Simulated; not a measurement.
## How fast states decay through Hf2AsBr2N

Wanted: the relaxed cell of Hf2AsBr2N, its band edges and its decay constants. It is built by putting As for part of the N in the HfBrN structure of space group R-3m, with the volume rescaled by atomic radii. The parent structure comes from the Materials Project.

Calculated with an electronic-structure code; PBE DFT, plane waves, PAW files, in the first sound run; inputs show where later runs differ.

Report form: the programs' logs are mostly left out.

The structure was built from a prototype and need not be the compound's stable phase.

## Step 1: The structure

The structure is trigonal, space group R3m (No. 160). The conventional cell has a = 3.721 Å, b = 3.721 Å, c = 31.173 Å, α = 90.00°, β = 90.00°, γ = 120.00°. Hf has 3 N at 2.19 Å and 1 As at 2.21 Å and 3 Br at 2.96 Å nearest. Nearest to Hf lie 3 As at 2.19 Å and 1 N at 2.21 Å and 3 Br at 2.96 Å. Nearest to Br lie 3 Hf at 2.96 Å. Nearest to As lie 4 Hf at 2.19 to 2.21 Å. Nearest to N lie 4 Hf at 2.19 to 2.21 Å. It derives from HfBrN. As for part of the N in the HfBrN structure of space group R-3m. Farther neighbours and most contacts between anions are not listed.

Structure file:

```cif
data_structure
_symmetry_space_group_name_H-M 'R3m:H'
_symmetry_Int_Tables_number 160
_cell_length_a 3.7210
_cell_length_b 3.7210
_cell_length_c 31.1735
_cell_angle_alpha 90.000
_cell_angle_beta 90.000
_cell_angle_gamma 120.000
_cell_volume 373.80
loop_
_atom_site_label
_atom_site_type_symbol
_atom_site_symmetry_multiplicity
_atom_site_Wyckoff_symbol
_atom_site_fract_x
_atom_site_fract_y
_atom_site_fract_z
_atom_site_occupancy
Hf1 Hf 3 a 0.66667 0.33333 0.12410 1
Hf2 Hf 3 a 0.00000 0.00000 0.20923 1
Br1 Br 3 a 0.33333 0.66667 0.27467 1
Br2 Br 3 a 0.33333 0.66667 0.05867 1
As1 As 3 a 0.66667 0.33333 0.19510 1
N1 N 3 a 0.00000 0.00000 0.13823 1
```

## Step 2: Cell and atoms at rest

The substituted atoms don't fit the parent's cell, so cell and atoms relax together. A small smearing keeps the run stable in case the gap closes on the way.

Input file input.yaml:

```yaml
crystal:
  lattice:
    - [1.8605050547, 1.0741630942, 10.3911587289]
    - [-1.8605050547, 1.0741630942, 10.3911587289]
    - [0.0, -2.1483261884, 10.3911587289]
  atoms:
    - { symbol: Hf, position: [0.20923088, 0.20923088, 0.20923088] }
    - { symbol: Hf, position: [0.79076912, 0.79076912, 0.79076912] }
    - { symbol: Br, position: [0.39200148, 0.39200148, 0.39200148] }
    - { symbol: Br, position: [0.60799852, 0.60799852, 0.60799852] }
    - { symbol: As, position: [0.13823176, 0.13823176, 0.13823176] }
    - { symbol: "N", position: [0.86176824, 0.86176824, 0.86176824] }
kpoints:
  mp_grid: { grid: [6, 6, 6] }
scf:
  occupations: { method: gaussian, width: 0.03 }
hamiltonian:
  xc: pbe
output:
  forces: true
  stress: true
relax:
  f_tol: 0.02
  max_steps: 60
  cell: {}
```

Run with:

```bash
$ dft run input.yaml --threads 2 --pin off --max-ram 4096MiB --backend cpu --events-out ev --progress --plain --runs-dir out
```

The job ended after 99 s (2 threads of AMD EPYC 9R45, shared host; peak memory 0.58 GiB).

Relaxation path (22 of 25):

| step | energy less that of the first step (eV) | largest force component (eV/Å) | pressure (GPa) | volume (Å³) |
| --- | --- | --- | --- | --- |
| 1 | 0.0000 | 7.4786 | 28.01 | 124.60 |
| 2 | -2.7299 | 1.7329 | 7.57 | 139.44 |
| 3 | -3.1023 | 1.0514 | 1.44 | 149.80 |
| 4 | -3.3522 | 1.1229 | -1.98 | 150.04 |
| 6 | -4.3527 | 2.2609 | -4.37 | 142.74 |
| 7 | -4.7926 | 1.8533 | 0.20 | 131.59 |
| 8 | -4.9681 | 0.9076 | 1.40 | 127.40 |
| 9 | -4.8310 | 2.1618 | 6.30 | 128.39 |
| 10 | -5.1070 | 0.4215 | 0.46 | 132.79 |
| 11 | -5.0885 | 0.5805 | -1.03 | 138.16 |
| 12 | -5.1281 | 0.0915 | 0.14 | 134.58 |
| 14 | -5.1304 | 0.0201 | -0.04 | 135.52 |
| 15 | -5.1306 | 0.0059 | 0.03 | 135.34 |
| 16* | -5.1702 | 0.0048 | 0.37 | 135.34 |
| 17 | -5.1805 | 0.0774 | 0.11 | 138.12 |
| 18 | -5.1832 | 0.0333 | 0.09 | 140.19 |
| 19 | -5.1831 | 0.0073 | -0.01 | 141.15 |
| 20 | -5.1824 | 0.0283 | 0.04 | 142.08 |
| 22 | -5.1827 | 0.0047 | 0.00 | 141.95 |
| 23* | -5.1883 | 0.0042 | 0.01 | 141.95 |
| 24 | -5.1880 | 0.0157 | 0.02 | 142.85 |
| 25* | -5.1885 | 0.0157 | 0.02 | 142.85 |

Relaxation steps marked * repeat the geometry before them on a plane-wave basis chosen anew for their cell, so energy and pressure can jump there. Other such steps can lie between the rows shown. Relaxation steps 9, 11, 20 were tried and not accepted.

The run keeps the 6 symmetry operations that it works with, so distortions that break them were not tested.

| cell as run | before | after | change |
| --- | --- | --- | --- |
| a (Å) | 10.611 | 12.981 | +22.3 % |
| b (Å) | 10.611 | 12.981 | +22.3 % |
| c (Å) | 10.611 | 12.981 | +22.3 % |
| α (°) | 20.20 | 15.89 | -21.3 % |
| β (°) | 20.20 | 15.89 | -21.3 % |
| γ (°) | 20.20 | 15.89 | -21.3 % |
| volume (Å³/atom) | 20.77 | 23.81 | +14.6 % |

The atoms that moved most (Å, as changes of fractional coordinates times the final cell):

| atom | dx | dy | dz | length |
| --- | --- | --- | --- | --- |
| Hf2 | 0.000 | 0.000 | -1.028 | 1.028 |
| N6 | 0.000 | 0.000 | 0.714 | 0.714 |
| Hf1 | 0.000 | 0.000 | 0.647 | 0.647 |
| Br3 | 0.000 | 0.000 | -0.433 | 0.433 |
| Br4 | 0.000 | 0.000 | 0.152 | 0.152 |
| As5 | 0.000 | 0.000 | -0.051 | 0.051 |

Final coordinates:

```cif
data_structure
_symmetry_space_group_name_H-M 'P 1'
_symmetry_Int_Tables_number 1
_cell_length_a 12.9812
_cell_length_b 12.9812
_cell_length_c 12.9812
_cell_angle_alpha 15.886
_cell_angle_beta 15.886
_cell_angle_gamma 15.886
_cell_volume 142.85
loop_
_atom_site_label
_atom_site_type_symbol
_atom_site_fract_x
_atom_site_fract_y
_atom_site_fract_z
_atom_site_occupancy
Hf1 Hf 0.22605 0.22605 0.22605 1
Hf2 Hf 0.76404 0.76404 0.76404 1
Br3 Br 0.38073 0.38073 0.38073 1
Br4 Br 0.61194 0.61194 0.61194 1
As5 As 0.13691 0.13691 0.13691 1
N6 N 0.88033 0.88033 0.88033 1
```

Numbers from this step:

- free energy: -42255.6459 eV
- Fermi energy: 9.484 eV
- pressure: 0.01725 GPa

The largest force component on a free atom ends at 0.016 eV/Å.

## Step 3: The bulk crystal and its band edges

The energy window and the wavevectors of the next steps follow from the band edges, so these are searched first, off the mesh as well.

Input file input.yaml:

```yaml
crystal:
  lattice:
    - [1.7938341203, 1.0356706122, 12.8148424365]
    - [-1.7938341203, 1.0356706122, 12.8148424365]
    - [0.0, -2.0713412244, 12.8148424365]
  atoms:
    - { symbol: Hf, position: [0.2260490225, 0.2260490225, 0.2260490225] }
    - { symbol: Hf, position: [0.7640367609, 0.7640367609, 0.7640367609] }
    - { symbol: Br, position: [0.3807269888, 0.3807269888, 0.3807269888] }
    - { symbol: Br, position: [0.6119418355, 0.6119418355, 0.6119418355] }
    - { symbol: As, position: [0.1369117607, 0.1369117607, 0.1369117607] }
    - { symbol: "N", position: [0.8803336316, 0.8803336316, 0.8803336316] }
kpoints:
  mp_grid: { grid: [8, 8, 8] }
  band_path: { path: [VBM, CBM], npoints: 30 }
scf:
  occupations: { method: fixed }
hamiltonian:
  xc: pbe
output:
  eigenvalues: true
  write_potential: true
  write_density: true
  volumetric_format: npy
  elf: true
```

The job ended after 24 s (2 threads; peak memory 0.68 GiB; 47 s of CPU time).

Numbers from this step:

```yaml
free_energy: -42255.6552 eV
fermi_energy: 9.153 eV
gap_on_the_k_mesh: 0.6559 eV
gap_on_path: 0.6559 eV, by band count; negative where bands overlap
direct_gap_on_path: 0.8919 eV
edge_places_on_path: 0, 1.024 1/A along the path
```

The electronic bands at the labelled points (eV, zero at the Fermi level (highest filled level under fixed occupations); v1 is the highest filled band, c1 the lowest empty one):

| point | v4 | v3 | v2 | v1 | c1 | c2 | c3 | c4 |
| --- | --- | --- | --- | --- | --- | --- | --- | --- |
| VBM | -0.89 | -0.78 | 0.00 | 0.00 | 1.97 | 1.98 | 1.98 | 3.19 |
| halfway | -1.43 | -1.42 | -0.74 | -0.17 | 1.18 | 2.17 | 2.70 | 3.34 |
| CBM | -1.84 | -1.49 | -0.62 | -0.24 | 0.66 | 3.38 | 3.71 | 3.80 |

Electrostatic potential energy in the ac plane of the cell as run, not the conventional one, at fractional y = 0.137, with atoms of As within 0.2 Å of it. With pseudopotentials it is smooth inside the atoms' cores, unlike the true potential.

Ten even steps from '0' (-25 eV) to '9' (14 eV), each cell a mean:
```
9999999875554689998766789999999999999
9999999988654468999987788999999999999
9999999998886556899999888899999999999
9999999999888877789999998889999999999
9999999888888888889999999888999999999
9999999988888888888999999998899999999
9999999998888887778899999999888999999
9999999999877788777789999999998888999
9999999999987557877778899999999988888
8899999999998743577766789999999998777
6688999999999974226777678899999999876
5446899999999998621477777788999999987
7411368999999999974126777778888899998
8740013689999999998632578777888778999
9874000147899999999985457888888765689
8998510002689999999998766788888875446
5689863000037899999999987778888887545
8757887410001589999999999888888888855
5997678862000047899999999998889999986
7589966887510002689999999999999999998
9866998678874100158999999999999999999
9987689966898631015789999999999999999
9999866997589986322578999999999999999
9999997568757999865457899999999999999
```
Columns run along a (13.0 Å; values clipped at the 3rd and 97th percentile), rows up along c (13.0 Å). Atoms in or near the plane, at fractional coordinates: As at (0.14, 0.14).

ELF in the ac plane of the cell as run, not the conventional one, at fractional y = 0.137, with atoms of As within 0.2 Å of it. It is the smooth field of the valence electrons, not physical close to the nuclei.

Values, 13 rows by 16 columns, each cell a mean:
```
0.04 0.08 0.25 0.53 0.58 0.65 0.53 0.17 0.29 0.27 0.16 0.20 0.20 0.07 0.01 0.01
0.02 0.13 0.25 0.23 0.41 0.62 0.69 0.51 0.19 0.52 0.58 0.30 0.23 0.29 0.12 0.01
0.01 0.06 0.37 0.55 0.36 0.24 0.47 0.64 0.41 0.15 0.56 0.74 0.43 0.22 0.29 0.12
0.09 0.02 0.10 0.53 0.76 0.56 0.20 0.24 0.40 0.23 0.09 0.48 0.75 0.50 0.19 0.22
0.14 0.07 0.02 0.10 0.58 0.84 0.72 0.27 0.13 0.19 0.17 0.08 0.35 0.69 0.44 0.14
0.11 0.09 0.07 0.03 0.07 0.54 0.85 0.81 0.39 0.12 0.18 0.31 0.20 0.22 0.47 0.27
0.27 0.29 0.11 0.11 0.08 0.05 0.45 0.83 0.84 0.51 0.14 0.27 0.57 0.48 0.21 0.22
0.13 0.45 0.60 0.22 0.16 0.14 0.05 0.32 0.79 0.86 0.60 0.18 0.37 0.67 0.65 0.36
0.55 0.19 0.52 0.77 0.37 0.18 0.17 0.05 0.19 0.68 0.84 0.63 0.23 0.44 0.66 0.65
0.47 0.62 0.30 0.47 0.81 0.49 0.16 0.13 0.04 0.09 0.50 0.75 0.58 0.24 0.48 0.58
0.50 0.30 0.58 0.40 0.35 0.76 0.53 0.12 0.09 0.03 0.03 0.27 0.52 0.41 0.19 0.47
0.41 0.51 0.29 0.53 0.48 0.21 0.54 0.43 0.10 0.09 0.05 0.01 0.08 0.21 0.16 0.12
0.07 0.33 0.55 0.39 0.55 0.53 0.14 0.27 0.22 0.09 0.13 0.10 0.03 0.01 0.04 0.04
```
Columns run along a (13.0 Å), rows up along c (13.0 Å). Atoms in or near the plane, at fractional coordinates: As at (0.14, 0.14).

Valence density in the ac plane of the cell as run, not the conventional one, at fractional y = 0.137, with atoms of As within 0.2 Å of it. It is the smooth field of the valence electrons, not physical close to the nuclei.

Values in e/Å³, 13 rows by 16 columns, each cell a mean:
```
 0  0  0  0  2  1  0  0  0  0  0  0  0  0  0  0
 0  0  0  0  0  1  1  0  0  0  0  0  0  0  0  0
 0  0  0  0  0  0  0  0  0  0  0  1  0  0  0  0
 0  0  0  0  0  0  0  0  0  0  0  0  1  0  0  0
 0  0  0  0  0  1  1  0  0  0  0  0  0  0  0  0
 0  0  0  0  0  0  1  1  0  0  0  0  0  0  0  0
 1  1  0  0  0  0  0  1  1  0  0  0  0  0  0  0
 0  3  5  1  0  0  0  0  0  1  0  0  0  0  0  0
 0  0  5 13  3  0  0  0  0  0  1  0  0  0  1  1
 6  1  0  5 16  5  0  0  0  0  0  0  0  0  0  2
 3 15  5  0  2 11  5  0  0  0  0  0  0  0  0  0
 0  2 17  7  0  1  4  2  0  0  0  0  0  0  0  0
 0  0  1  7  4  0  0  1  1  0  0  0  0  0  0  0
```
Columns run along a (13.0 Å), rows up along c (13.0 Å). Atoms in or near the plane, at fractional coordinates: As at (0.14, 0.14).

The searched edges give 0.656 eV, as on the mesh.

## Step 4: Decaying states in the gap

This step: PBE DFT, plane waves, PAW files; complex bands by layer matching along the plane's normal.

The same crystal is laid in a cell whose first two vectors span the (001) plane (indices of the standard conventional cell, whose axes can be ordered otherwise than in the bulk input). At fixed energy and wavevector in the plane the solver finds all kz, real and complex. A few wavevectors are listed, (0, 0), (-0.5, 0) and (0.5, 0) (two of them one point) in units of the plane's reciprocal vectors; the slowest state needn't be among them.

Input file input.yaml:

```yaml
crystal:
  lattice:
    - [3.587668241, 0.0, 0.0]
    - [1.79383412, 3.107011837, 0.0]
    - [1.79383412, -1.035670612, 12.814842436]
  atoms:
    - { symbol: Hf, position: [0.452098045, 0.7739509775, 0.3218529325] }
    - { symbol: Hf, position: [0.5280735218, 0.2359632391, 0.7078897173] }
    - { symbol: Br, position: [0.7614539776, 0.6192730112, 0.8578190336] }
    - { symbol: Br, position: [0.223883671, 0.3880581645, 0.1641744935] }
    - { symbol: As, position: [0.2738235214, 0.8630882393, 0.5892647179] }
    - { symbol: "N", position: [0.7606672632, 0.1196663684, 0.3589991052] }
kpoints:
  mp_grid: { grid: [8, 8, 8] }
scf:
  occupations: { method: fixed }
hamiltonian:
  xc: pbe
output:
  eigenvalues: true
  transmission:
    leads: [[0, 0]]
    kpoints: [[0.0, 0.0], [-0.5, 0.0], [0.5, 0.0]]
    e_range: [-1.0, 1.66]
    de: 0.05
```

The job ended after 15 s (2 threads; peak memory 0.67 GiB; 25 s of CPU time).

This step gave:

```
level to which the leads are filled                       : 0.3280 eV from the Fermi level
decay constant at the filling level, zone centre          : 0.2709 Å⁻¹
decay constant at the filling level, slowest listed point : 0.2709 Å⁻¹
```

K parallel (0, 0); values up to 1.406 1/Å, a degenerate pair printed once or twice; energies at which all values exceed this have no row. Im kz of the slowest decaying states against energy, zero at the highest filled level on the SCF mesh:

| energy (eV) | decay 1 (Å⁻¹) | decay 2 (Å⁻¹) | decay 3 (Å⁻¹) | decay 4 (Å⁻¹) |
| --- | --- | --- | --- | --- |
| -1.00 | 0.0859 | 0.642 | 1.01 | 1.12 |
| -0.85 | 0.549 | 1.000 | 1.10 | - |
| -0.75 | 0.0667 | 0.649 | 0.990 | 1.08 |
| -0.60 | 0.149 | 0.699 | 0.976 | 1.05 |
| -0.45 | 0.188 | 0.720 | 0.962 | 1.03 |
| -0.35 | 0.207 | 0.723 | 0.952 | 1.01 |
| -0.20 | 0.228 | 0.711 | 0.936 | 0.977 |
| -0.05 | 0.244 | 0.634 | 0.920 | 0.941 |
| 0.00 | 0.179 | 0.248 | 0.915 | 0.926 |
| 0.05 | 0.252 | 0.660 | 0.909 | 0.910 |
| 0.20 | 0.263 | 0.833 | 0.892 | - |
| 0.30 | 0.268 | 0.845 | 0.880 | - |
| 0.45 | 0.275 | 0.853 | 0.862 | - |
| 0.60 | 0.280 | 0.842 | 0.856 | 1.40 |
| 0.70 | 0.283 | 0.828 | 0.855 | 1.39 |
| 0.85 | 0.286 | 0.807 | 0.852 | 1.38 |
| 1.00 | 0.287 | 0.783 | 0.846 | 1.36 |
| 1.10 | 0.287 | 0.766 | 0.841 | 1.36 |
| 1.25 | 0.287 | 0.737 | 0.831 | 1.34 |
| 1.40 | 0.285 | 0.705 | 0.818 | 1.33 |
| 1.50 | 0.284 | 0.679 | 0.807 | 1.32 |
| 1.65 | 0.282 | 0.632 | 0.787 | 1.31 |

K parallel (-0.5, 0); values up to 1.406 1/Å, a degenerate pair printed once or twice; energies at which all values exceed this have no row. Im kz of the slowest decaying states against energy, zero at the highest filled level on the SCF mesh:

| energy (eV) | decay 1 (Å⁻¹) | decay 2 (Å⁻¹) | decay 3 (Å⁻¹) | decay 4 (Å⁻¹) |
| --- | --- | --- | --- | --- |
| -1.00 | 0.478 | 0.552 | 0.621 | 0.719 |
| -0.90 | 0.450 | 0.549 | 0.640 | 0.724 |
| -0.80 | 0.413 | 0.546 | 0.658 | 0.725 |
| -0.70 | 0.345 | 0.544 | 0.676 | 0.722 |
| -0.60 | 0.263 | 0.541 | 0.696 | 0.717 |
| -0.45 | 0.417 | 0.533 | 0.708 | 0.760 |
| -0.35 | 0.460 | 0.521 | 0.699 | 0.766 |
| -0.25 | 0.501 | 0.502 | 0.690 | - |
| -0.15 | 0.507 | 0.605 | 0.681 | - |
| -0.05 | 0.511 | 0.641 | 0.671 | - |
| 0.00 | 0.512 | 0.650 | 0.666 | - |
| 0.05 | 0.512 | 0.657 | 0.661 | - |
| 0.15 | 0.511 | 0.652 | 0.666 | - |
| 0.25 | 0.507 | 0.643 | 0.673 | - |
| 0.40 | 0.493 | 0.632 | 0.678 | - |
| 0.50 | 0.475 | 0.626 | 0.681 | - |
| 0.60 | 0.436 | 0.620 | 0.682 | - |
| 0.70 | 0.424 | 0.428 | 0.616 | 0.683 |
| 0.80 | 0.462 | 0.479 | 0.611 | 0.682 |
| 0.90 | 0.476 | 0.502 | 0.608 | 0.682 |
| 1.00 | 0.485 | 0.514 | 0.605 | 0.680 |
| 1.10 | 0.491 | 0.521 | 0.602 | 0.679 |
| 1.25 | 0.497 | 0.525 | 0.598 | 0.675 |
| 1.35 | 0.499 | 0.524 | 0.597 | 0.672 |
| 1.45 | 0.500 | 0.522 | 0.596 | 0.669 |
| 1.55 | 0.501 | 0.518 | 0.595 | 0.665 |
| 1.65 | 0.500 | 0.512 | 0.596 | 0.661 |

K parallel (0.5, 0); values up to 1.406 1/Å, a degenerate pair printed once or twice; energies at which all values exceed this have no row. The Im kz of the slowest decaying states by energy, zero at the highest filled level on the SCF mesh:

| energy (eV) | decay 1 (Å⁻¹) | decay 2 (Å⁻¹) | decay 3 (Å⁻¹) | decay 4 (Å⁻¹) |
| --- | --- | --- | --- | --- |
| -1.000 | 0.478 | 0.552 | 0.621 | 0.719 |
| -0.800 | 0.413 | 0.546 | 0.658 | 0.725 |
| -0.600 | 0.263 | 0.541 | 0.696 | 0.717 |
| -0.400 | 0.440 | 0.528 | 0.704 | 0.856 |
| -0.200 | 0.504 | 0.554 | 0.686 | - |
| 0.000 | 0.512 | 0.650 | 0.666 | - |
| 0.200 | 0.510 | 0.648 | 0.670 | - |
| 0.400 | 0.493 | 0.632 | 0.678 | - |
| 0.600 | 0.436 | 0.620 | 0.682 | - |
| 0.800 | 0.462 | 0.479 | 0.611 | 0.682 |
| 1.000 | 0.485 | 0.514 | 0.605 | 0.680 |
| 1.200 | 0.495 | 0.524 | 0.599 | 0.676 |
| 1.400 | 0.500 | 0.523 | 0.596 | 0.670 |
| 1.600 | 0.500 | 0.515 | 0.595 | 0.663 |

At +0.35 eV, the grid energy nearest the filling level (the middle of the gap on the SCF mesh), the slowest state at the listed wavevectors decays with κ = 0.271 Å⁻¹, its amplitude falling by e over 3.7 Å. Through 1 nm of this crystal that state's transmission falls by exp(−2 × 0.271 Å⁻¹ × 10 Å) = 0.0044.

## Step 5: Decay over the two-dimensional zone

The listed points could miss the slowest state, so one energy near mid-gap is solved on a mesh of 14×14.

Edit input.yaml of step 4 so:

```diff
@@ -20,6 +20,2 @@
   eigenvalues: true
-  transmission:
-    leads: [[0, 0]]
-    kpoints: [[0.0, 0.0], [-0.5, 0.0], [0.5, 0.0]]
-    e_range: [-1.0, 1.66]
-    de: 0.05
+  transmission: { leads: [[0, 0]], kmesh: [14, 14], e_range: [0.33, 0.34], de: 0.05 }
```

Wall time 12 s (2 threads); peak memory 0.67 GiB; 23 s of CPU time.

This step gave:

| Property | Result |
| --- | --- |
| least decay constant on the mesh | 0.2697 Å⁻¹ |

Slowest decay constant (1/Å; 0 where a channel is open) over k1 and k2. At 0.3300 eV from the Fermi level.

Ten even steps from '_' (0.270) to '@' (0.502):
```
**@@######@@****++##%%##++**
**##@@@@##**++**++****++**++
**##@@##**##++====##====++##
**####**%%**==::::::::==**%%
**@@**##**##::______::##**##
****++++==::________::==++++
@@****==::__________::==****
**++++==::________::==++++**
**##**##::______::##**##**@@
**%%**==::::::::==**%%**####
**##++====##====++##**##@@##
**++**++****++**++**##@@@@##
****++##%%##++****@@######@@
@@************@@************
```
Columns: k1 (b1) from -0.5 to 0.429; rows upwards: k2 (b2) from -0.5 to 0.429.

The least value on the mesh is 0.270 Å⁻¹ at +0.33 eV. At that energy the listed points give about 0.270 Å⁻¹ by interpolation, so the mesh holds no clearly slower state.

## Step 6: Band edges at another level

This step: PBE DFT, plane waves, PAW files, spin-orbit coupling.

The edges again with spin-orbit coupling, at the same atoms.

Input file input.yaml:

```yaml
crystal:
  lattice:
    - [1.7938341203, 1.0356706122, 12.8148424365]
    - [-1.7938341203, 1.0356706122, 12.8148424365]
    - [0.0, -2.0713412244, 12.8148424365]
  atoms:
    - { symbol: Hf, position: [0.2260490225, 0.2260490225, 0.2260490225] }
    - { symbol: Hf, position: [0.7640367609, 0.7640367609, 0.7640367609] }
    - { symbol: Br, position: [0.3807269888, 0.3807269888, 0.3807269888] }
    - { symbol: Br, position: [0.6119418355, 0.6119418355, 0.6119418355] }
    - { symbol: As, position: [0.1369117607, 0.1369117607, 0.1369117607] }
    - { symbol: "N", position: [0.8803336316, 0.8803336316, 0.8803336316] }
kpoints:
  mp_grid: { grid: [8, 8, 8] }
  band_path: { path: [VBM, CBM], npoints: 30 }
scf:
  occupations: { method: fixed }
hamiltonian:
  xc: pbe
  pseudopotentials: { kind: paw_fr }
output:
  eigenvalues: true
magnetization:
  noncollinear: true
  spin_orbit: true
```

Run time: 4.5 min. Hardware: 2 threads; peak memory 2 GiB; 9 min of CPU time.

Numbers from this step:

* free energy: -42293.7546 eV
* Fermi energy: 9.177 eV
* gap on the k-mesh: 0.6569 eV
* gap on path: 0.6390 eV, by band count; negative where bands overlap
* direct gap on path: 0.8927 eV
* edge places on path: 0, 1.016 1/A along the path

(Continued in part 2 of 2.)

[Logs are printed without paths, hosts, clocks, repeated set-up lines and the standing remarks that a program may print on its own settings, such as how far it seeks lower states.]

[Hosts, paths, dates, database ids (printed as entryN), source tags and the programs' standing remarks are cut or masked in the printed files.]
